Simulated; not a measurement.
# CaS (Fm-3m):H_S (+1), local modes and isotope shifts

Aim: the vibrational modes that H_S brings to CaS (Fm-3m) at charge +1. Model: a cell of 216 host atoms with 1 S taken out and 1 H put in, relaxed beforehand.

Calculated with an electronic-structure code; plane-wave PAW DFT, LDA; finite-displacement force constants among the atoms nearest to a defect, the others at rest.

## Step 1: Starting point

The cell holds 216 atoms: 108 Ca, 107 S and 1 H. Cell: a = 16.692 Å, b = 16.692 Å, c = 16.692 Å, α = 90.0°, β = 90.0°, γ = 90.0°. It derives from CaS (space group Fm-3m). Nearest the centre at fractional (0.500, 0.500, 0.500): H112 at 0.01 Å, Ca116 at 2.83 Å, Ca131 at 2.83 Å, Ca106 at 2.83 Å, Ca178 at 2.84 Å, Ca107 at 2.84 Å, Ca108 at 2.84 Å, S109 at 3.89 Å. The cell carries charge +1.

The cell's shortest repeat is 16.7 Å.

## Step 2: Vibrational modes, charge +1

Forces under small displacements give the force constants. A mode that lives on the defect needs only the atoms around it, at up to six displacements each.

The 7 atoms nearest to the defect's light atom are displaced in turn, the others stay at rest.

Input file phon.qp1/input.yaml:

```yaml
crystal:
  lattice:
    - [16.69237383, 0.0, 0.0]
    - [0.0, 16.69237383, 0.0]
    - [0.0, 0.0, 16.69237383]
  atoms:
    - { symbol: Ca, position: [0.00010122191, 0.00011427455, 4.913143e-05] }
    - { symbol: Ca, position: [0.00011123882, 0.16673732048, 0.16667361842] }
[... 32 atom lines left out ...]
    - { symbol: Ca, position: [0.16655893544, 0.33315505916, 0.50007898338] }
    - { symbol: Ca, position: [0.16655820987, 0.50012993054, 0.3331028051] }
[... 3 atom lines left out ...]
    - { symbol: S, position: [0.16711246173, 0.50007011439, 0.50000990481] }
[... 47 atom lines left out ...]
    - { symbol: S, position: [0.50010444867, 0.16698589947, 0.49999228551] }
[... 15 atom lines left out ...]
    - { symbol: S, position: [0.5001054744, 0.50005670105, 0.16694723726] }
    - { symbol: Ca, position: [0.33321347958, 0.33318763304, 0.33312423617] }
    - { symbol: Ca, position: [0.33026659525, 0.50010083199, 0.50004740776] }
    - { symbol: Ca, position: [0.50012344306, 0.33010594249, 0.50002603853] }
    - { symbol: Ca, position: [0.50012195223, 0.50008357088, 0.33006875867] }
    - { symbol: S, position: [0.33523419769, 0.3351899111, 0.50005220609] }
    - { symbol: S, position: [0.33522749286, 0.50011199583, 0.33513364708] }
    - { symbol: S, position: [0.50010698387, 0.33517747333, 0.33513121271] }
    - { symbol: H, position: [0.50026010362, 0.5005813773, 0.50048816523] }
    - { symbol: Ca, position: [0.33322370389, 0.33320318404, 0.66696278297] }
[... 2 atom lines left out ...]
    - { symbol: Ca, position: [0.50011466891, 0.50014082659, 0.66967921783] }
[... 1 atom line left out ...]
    - { symbol: S, position: [0.33516255671, 0.50012496734, 0.66494198876] }
    - { symbol: S, position: [0.50010343004, 0.33517155247, 0.6649033297] }
    - { symbol: S, position: [0.50010285327, 0.5001068461, 0.83292730185] }
[... 8 atom lines left out ...]
    - { symbol: Ca, position: [0.33321103945, 0.66702338146, 0.33313959656] }
[... 1 atom line left out ...]
    - { symbol: Ca, position: [0.50011786618, 0.66970472881, 0.50007867054] }
[... 1 atom line left out ...]
    - { symbol: S, position: [0.33515567067, 0.66500770098, 0.50006286455] }
[... 1 atom line left out ...]
    - { symbol: S, position: [0.50010601733, 0.66497212709, 0.33511402578] }
    - { symbol: S, position: [0.50010010205, 0.8329756085, 0.500045441] }
    - { symbol: Ca, position: [0.33320244251, 0.66703044118, 0.66697160424] }
[... 5 atom lines left out ...]
    - { symbol: S, position: [0.50010238622, 0.66504977942, 0.66498864894] }
[... 33 atom lines left out ...]
    - { symbol: Ca, position: [0.66701067371, 0.33318875088, 0.33312761607] }
    - { symbol: Ca, position: [0.6698638738, 0.50010265621, 0.50004471924] }
[... 2 atom lines left out ...]
    - { symbol: S, position: [0.66499154507, 0.33516919756, 0.50005343558] }
    - { symbol: S, position: [0.66499727606, 0.50010926239, 0.33512324358] }
[... 1 atom line left out ...]
    - { symbol: S, position: [0.83307042665, 0.50006754317, 0.50001189947] }
    - { symbol: Ca, position: [0.66700096337, 0.33320582596, 0.66696022845] }
[... 4 atom lines left out ...]
    - { symbol: S, position: [0.66505500846, 0.50012260091, 0.66495602626] }
[... 10 atom lines left out ...]
    - { symbol: Ca, position: [0.6670049789, 0.66701513635, 0.33314074325] }
[... 3 atom lines left out ...]
    - { symbol: S, position: [0.66506158949, 0.66502013341, 0.50006388955] }
[... 3 atom lines left out ...]
    - { symbol: Ca, position: [0.66701003062, 0.66702308496, 0.66697004986] }
[... 6 atom lines left out ...]
    - { symbol: S, position: [0.83339170527, 0.83340841572, 0.83334278216] }
  host:
    repeats: [3, 3, 3]
    atoms:
      - { symbol: Ca, position: [0.0, 0.0, 0.0] }
      - { symbol: Ca, position: [0.0, 0.5, 0.5] }
      # ... 6 more atoms of the perfect host
total_charge: 1
basis:
  ecutwfc: 420
  xc_grid: 2
hamiltonian:
  xc: lda
kpoints:
  mp_grid: { grid: [1, 1, 1] }
scf:
  occupations: { method: fermi_dirac, width: 0.01 }
  max_iter: 60
output: {}
checkpoint:
  read: "../qp1.relax_smeared.run"
  write: "../phon.qp1.run"
  compress: false
  write_wavefunctions: false
  write_every: 100000
phonons:
  supercell: [1, 1, 1]
  displaced_sites: [105, 106, 107, 111, 115, 130, 177]
```

Command:

```sh
dft run input.yaml --threads 12 --pin off --max-ram 56524MiB --backend cuda --events-out ev --progress --plain --runs-dir out
```

What it wrote:

```text
Engine: dft, aarch64-unknown-linux-gnu
[...]
Pseudopotential: Ca, paw, valence charge 10, recommended cutoff 420 eV (normal), Ca.paw
Pseudopotential: S, paw, valence charge 6, recommended cutoff 420 eV (normal), S.paw
Pseudopotential: H, paw, valence charge 1, recommended cutoff 420 eV (normal), H.paw
Functional definition: SPW92
[...]
Crystal: 216 atoms, lattice volume = 4651.085 Å³
Basis set: ecut = 420 eV, 91047 PW (Γ), exchange–correlation on 240×240×240 points (8 copies of the dense FFT grid, shifted against one another)
Bands: 1077, of which v1, the nominal top of the filled ones, is band 861 counted from 1 (860 counted from 0)
[...]
k-points: 1
[...]
Functional: x = slater, c = lda
[...]
SCF iter   1: F=—  HF=-284993.809525 eV  |F-HF|=—  |Δ(HF+E_count)|=         —  Δρ=5.67e-7  dr2=1.50e-8  ethr=1.00e-12  ⟨swp⟩=2.0  Hψ=3858  notcnv=0
preconditioner: auto → Resta (q_TF=auto, 2.312 Å⁻¹)  ε∞=2.9  [insulator: Δε(μ)=1.991 eV  Ē_g=15.329 eV  σ=0.010 eV  W_gap=1.00  n_scr=948 (ndim 8)  ℏωp=21.1 eV  f_vac=0.000  D(μ)=0.00/eV (n_scr^D=0)   [...]
SCF iter   2: F=—  HF=-284993.809525 eV  |F-HF|=—  |Δ(HF+E_count)|=   2.79e-9  Δρ=3.44e-7  dr2=5.78e-9  ethr=1.00e-12  ⟨swp⟩=2.0  Hψ=1313  notcnv=0
[...]
SCF iter   4: F=-284993.809525 eV  HF=-284993.809525 eV  |F-HF|=1.16e-10  |Δ(HF+E_count)|=    0.00e0  Δρ=9.75e-9  dr2=6.86e-12  ethr=1.00e-12  ⟨swp⟩=4.0  Hψ=2928  notcnv=0
SCF 1 converged in 4 iterations: F = -284993.809525 eV  dr2 = 6.86e-12
[...]
SCF 9 converged in 3 iterations: F = -284993.809506 eV  dr2 = 3.21e-12
[...]
SCF 10 converged in 7 iterations: F = -284993.809499 eV  dr2 = 2.10e-12
[...]
SCF 43 converged in 3 iterations: F = -284993.809503 eV  dr2 = 3.39e-12
[...]
--- Phonons: 42 displaced members + reference (amplitude 0.0025 Å, Σ member SCF iterations 210) ---
  symmetry images taken by strict's conditions (phonons.symmetry_images: auto; settled by no image being taken that strict refuses)
  force constants formed among 7 of 216 sites (Ca 105, Ca 106, Ca 107, H 111, Ca 115, Ca 130, Ca 177); the other 209 at rest. The modes move the named sites alone.
  the frequencies, the zero-point energy and the sums are of the block with the acoustic sum rule laid on its rows. Row sums over every site: 9.3e-5 eV/Å² at the most
  transpose residual: 1.3e-4 eV/Å²
  largest component of a force at the reference: 7.4e-3 eV/Å on a named site, 6.2e-3 eV/Å on a site at rest
  frequencies among the named sites at Γ of the cell (cm⁻¹): 153.12 153.16 153.18 162.47 162.51 190.41 190.44 190.44 206.70 206.72 206.75 207.37 207.39 207.42 216.69 229.59 229.60 229.61 483.43 483.57 483.78
  unstable modes among the named sites: 0
  frequencies as built, with no sum rule (cm⁻¹): 153.12 153.16 153.18 162.47 162.51 190.41 190.44 190.44 206.70 206.72 206.75 207.37 207.38 207.42 216.69 229.59 229.60 229.61 483.44 483.59 483.81
  zero-point energy: 0.307132 eV/cell   skipped modes (ω ≤ 0): 0
  not written: the harmonic force-constant file, the file of eigenvectors (these modes' are written with the force constants), the density of states and the dispersion, which are of every site
[...]
```

It took 46 s on 1 × NVIDIA GB200 with 12 threads of Arm Neoverse V2, shared host; peak memory 6.3 GiB.

Frequencies (cm⁻¹): 153, 153, 153, 162, 163, 190, 190, 190, 207, 207, 207, 207, 207, 207, 217, 230, 230, 230, 483, 484, 484.

The highest modes, neighbours within 0.3 cm⁻¹ together, with the atoms that hold the largest share of the mass-weighted motion:

```csv
mode (cm⁻¹),modes,mostly on,share
484,3,H112,0.95
230,3,6 Ca atoms,1.00
217,1,6 Ca atoms,1.00
207,3,6 Ca atoms,1.00
```

Displacements in the mode at 484 cm⁻¹ (one member of the set), the longest set to 1:

```csv
atom,x,y,z
H112,0.00,0.78,-0.62
```

The same force constants with one atom's mass changed (harmonic; one of equivalent atoms and modes; a selection: the three modes with most weight on each atom were tried, and rows pass where the shift fits the atom's share). 0.113 u is the muon, whose zero-point motion makes the harmonic value poor.

```csv
atom,mass (u),new mass (u),mode (cm⁻¹),with the new mass (cm⁻¹),old over new
H112,1.008,0.113,484,1415,0.342
H112,1.008,0.113,484,1414,0.342
H112,1.008,2.014,484,352,1.375
H112,1.008,3.016,484,298,1.626
```

## Step 3: What came out

| Quantity | Value |
| --- | --- |
| atoms displaced | 7 |
| highest modes | 484 (3 modes), 230 (3 modes), 217, 207 (3 modes) cm⁻¹ |
| highest mode lies on | H112, share 0.95 |

In words: The highest mode among the displaced atoms lies at 484 cm⁻¹, with a share of 0.95 on H112. More than 3 % above the host's highest zone-centre mode (358 cm⁻¹, from a linear-response run of the host's unit cell, which may be at another functional or a lower cutoff, so it is good to some per cent) lie 484 cm⁻¹ (3 modes, H112). A mode above the host's spectrum can't spread into the crystal, and holding atoms can only lower the highest mode, so that one is local unless the host has higher modes off the zone centre. In the relaxed cell the nearest neighbours of H112 are Ca131 at 2.82 Å, Ca116 at 2.82 Å and Ca178 at 2.83 Å. Deuterium moves the 484 cm⁻¹ mode to 352 cm⁻¹, a ratio of 1.375 against √2 = 1.414 for a hydrogen on a fixed wall. The deuterium mode falls into the host's spectrum, where it can mix. Limits: harmonic modes at zero temperature, the far atoms held, one cell of 216 atoms sampled at the zone centre, and LDA's own bond lengths, which move frequencies by a few per cent.

[Logs are printed without paths, hosts, clocks, repeated set-up lines and the standing remarks that a program may print on its own settings, such as how far it seeks lower states.]

[Hosts, paths, dates, database ids (printed as entryN), source tags and the programs' standing remarks are cut or masked in the printed files.]

[For some hosts the program warned that the k-mesh of the response run may be too coarse for force constants and the static dielectric constant; such warnings are not shown here.]
